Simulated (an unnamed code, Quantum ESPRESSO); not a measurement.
# BeC2 (I4/mmm): zone-centre phonons, part 3 of 3

Which modes does BeC2 (I4/mmm) have at the zone centre?

Quantum ESPRESSO 7.5; DFT LDA, scalar-relativistic, plane waves, JTH PAW pseudopotentials.

So far, highest optical zone-centre mode (no LO-TO term) (cm⁻¹): step 7 (zone-centre analysis) 1982; step 9 (without ASR) 1982.

The structure was built from a prototype and need not be the compound's stable phase.

### Step 10. The same in the unnamed code

The same cell goes through another code, with its own cutoff. The potentials differ. Its k mesh is centred on Γ.

This step: DFT LDA, scalar-relativistic, plane waves, PseudoDojo norm-conserving pseudopotentials (unnamed code).

input.yaml

```yaml
crystal:
  lattice:
    - [-1.7715387, 1.7715387, 2.323666544]
    - [1.7715387, -1.7715387, 2.323666544]
    - [1.7715387, 1.7715387, -2.323666544]
  atoms:
    - { symbol: Be, position: [0.0, 0.0, 0.0] }
    - { symbol: C, position: [0.6339643329, 0.6339643329, 0.0] }
    - { symbol: C, position: [0.3660356671, 0.3660356671, 0.0] }
kpoints:
  mp_grid: { grid: [16, 16, 16] }
hamiltonian:
  xc: lda
  pseudopotentials: { kind: nc, accuracy: standard }
scf:
  occupations: { method: cold, width: 0.27211 }
output:
  eigenvalues: true
phonons:
  method: dfpt
```

Run with:

```console
$ dft run input.yaml --threads 4 --pin off --max-ram 8192MiB --backend cpu --events-out ev --progress --plain --runs-dir out
```

The log of the run:

```text
zone centre: on kpoints.mp_grid the ground state, and the responses unless they are solved on pairs of k-points, stand on 621 of the mesh's 4096 k-points, reduced under 4 symmetry operations, with k and −k counted as one. Each operation leaves every solved displacement unchanged or reverses it
Engine: dft, aarch64-unknown-linux-gnu
Pseudopotentials: kind: nc
Pseudopotential: Be, nc, valence charge 4, recommended cutoff 1197.300995 eV (normal), Be.nc.paw (PseudoDojo's, or run here from an input of PseudoDojo's; its table is named by hamiltonian.pseudopotentials.accuracy)
Pseudopotential: C, nc, valence charge 4, recommended cutoff 1115.666836 eV (normal), C.nc.paw (PseudoDojo's, or run here from an input of PseudoDojo's; its table is named by hamiltonian.pseudopotentials.accuracy)
Functional definition: SPW92
  exchange = slater_x
  correlation = pw_c
Crystal: 3 atoms, lattice volume = 29.170 Å³
Basis set: ecut = 1197.300995 eV, 2737 PW (Γ), exchange–correlation on 80×80×80 points (8 copies of the dense FFT grid, shifted against one another)
Bands: 10, of which v1, the nominal top of the filled ones, is band 6 counted from 1 (5 counted from 0)
Symmetry: 16 space group operations
k-points: 621 of 4096 (irreducible under 4 space group operations, time reversal used)
Non-local potential: Be, projectors of the file, l = 0: 2, l = 1: 2
Non-local potential: C, projectors of the file, l = 0: 2, l = 1: 2
Initial density: superposition of atomic densities (chi_scale 0.1, normalization cell, long waves kept (reshape's long-wave potential 0.00 eV rms))
Initial wavefunctions: pseudopotential atomic-orbital guess
Functional: x = slater, c = lda
SCF iter   1: F=—  HF=-703.715158 eV  |F-HF|=—  |Δ(HF+E_count)|=         —  Δρ=1.36e-1  dr2=4.72e0  ethr=3.10e-3  ⟨swp⟩=6.0  Hψ=52057  notcnv=0
preconditioner: auto → none  [insulator: Δε(μ)=2.881 eV  Ē_g=12.796 eV  σ=0.272 eV  W_gap=1.00  n_scr=8 (ndim 8)  ℏωp=21.7 eV  f_vac=0.000  D(μ)=0.00/eV (n_scr^D=0)  ε∞_Penn≈3.9]
SCF iter   2: F=—  HF=-701.957589 eV  |F-HF|=—  |Δ(HF+E_count)|=    1.76e0  S|Δr|=   2.37e-7  Δρ=4.31e-2  dr2=3.03e-1  ethr=3.10e-3  ⟨swp⟩=3.0  Hψ=19083  notcnv=0
SCF iter   3: F=—  HF=-701.846235 eV  |F-HF|=—  |Δ(HF+E_count)|=   1.11e-1  S|Δr|=   7.49e-8  Δρ=1.54e-2  dr2=3.34e-2  ethr=2.53e-3  ⟨swp⟩=2.6  Hψ=9877  notcnv=0
SCF iter   4: F=—  HF=-701.835689 eV  |F-HF|=—  |Δ(HF+E_count)|=   1.05e-2  S|Δr|=   2.48e-7  Δρ=1.87e-3  dr2=4.04e-4  ethr=2.78e-4  ⟨swp⟩=2.4  Hψ=12395  notcnv=0
SCF iter   5: F=—  HF=-701.835674 eV  |F-HF|=—  |Δ(HF+E_count)|=   1.55e-5  S|Δr|=   2.78e-8  Δρ=2.28e-4  dr2=1.40e-5  ethr=3.37e-6  ⟨swp⟩=2.2  Hψ=9158  notcnv=0
SCF iter   6: F=—  HF=-701.835668 eV  |F-HF|=—  |Δ(HF+E_count)|=   5.60e-6  S|Δr|=   8.47e-9  Δρ=1.91e-5  dr2=2.93e-8  ethr=1.17e-7  ⟨swp⟩=2.3  Hψ=9138  notcnv=0
SCF iter   7: F=—  HF=-701.835665 eV  |F-HF|=—  |Δ(HF+E_count)|=   2.61e-6  S|Δr|=  1.42e-10  Δρ=3.36e-6  dr2=1.45e-9  ethr=2.44e-10  ⟨swp⟩=2.9  Hψ=11415  notcnv=0
SCF iter   8: F=—  HF=-701.835665 eV  |F-HF|=—  |Δ(HF+E_count)|=  5.20e-10  S|Δr|=  1.11e-11  Δρ=1.02e-6  dr2=1.93e-10  ethr=1.21e-11  ⟨swp⟩=2.4  Hψ=9223  notcnv=0
SCF iter   9: F=-701.835665 eV  HF=-701.835665 eV  |F-HF|=6.82e-13  |Δ(HF+E_count)|=  7.16e-11  S|Δr|=  2.82e-11  Δρ=1.15e-7  dr2=1.72e-12  ethr=1.00e-12  ⟨swp⟩=6.1  Hψ=33536  notcnv=0
SCF 1 converged in 9 iterations: F = -701.835665 eV  dr2 = 1.72e-12
DFPT response loops at Γ: preconditioner auto → none (the input reference at scf.mixing.eps_inf says where Resta's filter doesn't serve); β = 0.50; Broyden in place of MSR1
SCF converged after 9 iterations
Stability not checked: this state was not tested for a lower state beside it, because cold or Methfessel-Paxton smearing, or corrected tetrahedra, fill the levels in a way that the test cannot read (fill_not_monotonic; see scf.lower_state_search)
Free energy (F): -701.835665 eV
F+E_penalty+E_count: -701.835666 eV  (lagrangian_ev)
Harris-Foulkes:  -701.835665 eV  (|F-HF|=6.82e-13)
Internal energy: -701.835665 eV  (E = F + TS)
E sigma→0 (E₀):  -701.835665 eV
Fermi energy:    5.533584 eV
Step filling:    the computed levels leave a gap of 1.9344 eV = 7.1 smearing widths at the electron count; against every level under it full and every level over it empty, smearing changes F+E_penalty+E_count by -7.09e-8 meV and its σ→0 estimate by -1.22e-6 meV
--- Per-component energies (eV) ---
  E_band       = -195.680335
  E_kinetic    = 453.928025
  E_local      = -453.373131  (includes V_loc(G=0)·N_el)
  E_nonlocal   = -239.323573
  E_hartree    = 124.888152
  E_xc         = -176.360012
  E_vxc        = -206.687962  (∫ρ·V_xc dr)
  E_ewald      = -411.595126
  E_smearing   = 0.000000  (= −TS)
  E_closure    = -0.000000  (closes the sum)
  E_count      = -0.000000  (occupations off the electron count; not in F)
  Σ components = -701.835665   (vs F -701.835665, Δ=0.00e0)
--- Band table (eV; the first three rows and the last of 621) ---
  k-point 0: bands = ["-93.0271", "-9.8481", "-0.1224", "1.2014", "4.2663", "4.2663", "8.3450", "8.3450", "12.3072", "12.3072"]
  k-point 1: bands = ["-93.0271", "-9.8035", "-0.1852", "1.0881", "4.2399", "4.2451", "8.2352", "8.5566", "11.9223", "12.1978"]
  k-point 2: bands = ["-93.0271", "-9.6732", "-0.3502", "0.7929", "4.1101", "4.1627", "7.9427", "9.1387", "11.3235", "11.9571"]
  k-point 620: bands = ["-93.0270", "-8.0557", "-3.1391", "0.9433", "0.9433", "2.2859", "10.9977", "11.3547", "12.9117", "12.9117"]
--- Phonons (Γ-DFPT): 4 representative perturbations + reference, on 621 of 4096 k-points (Σ response iterations 13) ---
  k mesh reduced under 4 symmetry operations, with k and −k counted as one. Each operation leaves every solved displacement unchanged or reverses it
  ASR residual: 6.637e-5 → 0.000e0 eV/Å²; symmetrization residual: 6.716e-7 eV/Å²
  ASR residual per site (eV/Å²): 2.83e-5 6.64e-5 6.64e-5
  Γ frequencies (cm⁻¹): -423.32 -423.32 0.00 0.00 0.00 429.10 429.10 1079.31 1977.18
  non-analytic LO–TO correction: not included (Born effective charges unavailable; polar crystals: no LO–TO splitting at Γ)
```

It took 61 s on 4 threads of Arm Neoverse V1, shared host; peak memory 2 GiB; 4 min of CPU time.

Numbers from this step:

| Quantity | Value |
| --- | --- |
| gap on the k-mesh | 1.934 eV |
| sum-rule residual before enforcement | 6.64e-5 eV/Å² |
| highest optical zone-centre mode (no LO-TO term) | 1977 cm⁻¹ |
| lowest optical zone-centre mode | -423.3 cm⁻¹ |

### Step 11. Side by side: QE JTH and the unnamed code, PseudoDojo

Worked out from the results:

* root-mean-square difference: 4.75 cm⁻¹
* largest difference: 6.37 cm⁻¹

Frequencies side by side, by row:

```
q (reciprocal lattice)  mode  QE JTH (cm⁻¹)  unnamed, PseudoDojo (cm⁻¹)
                 0 0 0     1         -427.6                     -423.3
                 0 0 0     2         -427.6                     -423.3
                 0 0 0     3              0                          0
                 0 0 0     4              0                          0
                 0 0 0     5              0                          0
                 0 0 0     6          433.2                      429.1
                 0 0 0     7          433.2                      429.1
                 0 0 0     8           1086                       1079
                 0 0 0     9           1982                       1977
```

At the zone centre the largest difference (acoustic modes at Γ apart) is 0.3 % of the highest mode.

### Step 12. Outcome

```json
{
 "space group after relaxation": "I4/mmm",
 "volume per atom": "9.72 Å³",
 "highest optical zone-centre mode (no LO-TO term)": "1982 cm⁻¹",
 "lowest optical zone-centre mode": "-427.6 cm⁻¹",
 "imaginary optical modes at the zone centre (no q mesh in this session)": "yes",
 "largest difference from the unnamed code, PseudoDojo": "6.37 cm⁻¹"
}
```

What this shows: At the LDA level the optical modes of BeC2 (I4/mmm) at the zone centre run from 428i to 1982 cm⁻¹, so the structure is a saddle point, with 2 modes beyond 10i cm⁻¹ there. The relaxation gained more than 0.3 eV an atom, so the start was far from this structure and its bonding may have changed. Of the 6 optical modes, 3 are infrared active alone and 3 are Raman active alone; inversion symmetry keeps the two sets apart. QE JTH and the unnamed code, PseudoDojo differ by 4.8 cm⁻¹ in the root mean square and by 6.4 cm⁻¹ at most, 0.3 % of the highest mode compared (acoustic modes at Γ left out); the two use different potentials, and the cell was not relaxed for the second set. These are harmonic frequencies at zero temperature: anharmonic shifts and linewidths and thermal expansion are left out. In a metal the frequencies hang on the k mesh and the smearing, most of all near Kohn anomalies. The structure is a hypothetical one, built on a prototype.

[Host names and launcher messages were left out of these logs when they were recorded.]

[Logs are printed without paths, hosts, clocks, repeated set-up lines and the standing remarks that a program may print on its own settings, such as how far it seeks lower states.]

[Hosts, paths, dates, database ids (printed as entryN), source tags and the programs' standing remarks are cut or masked in the printed files.]
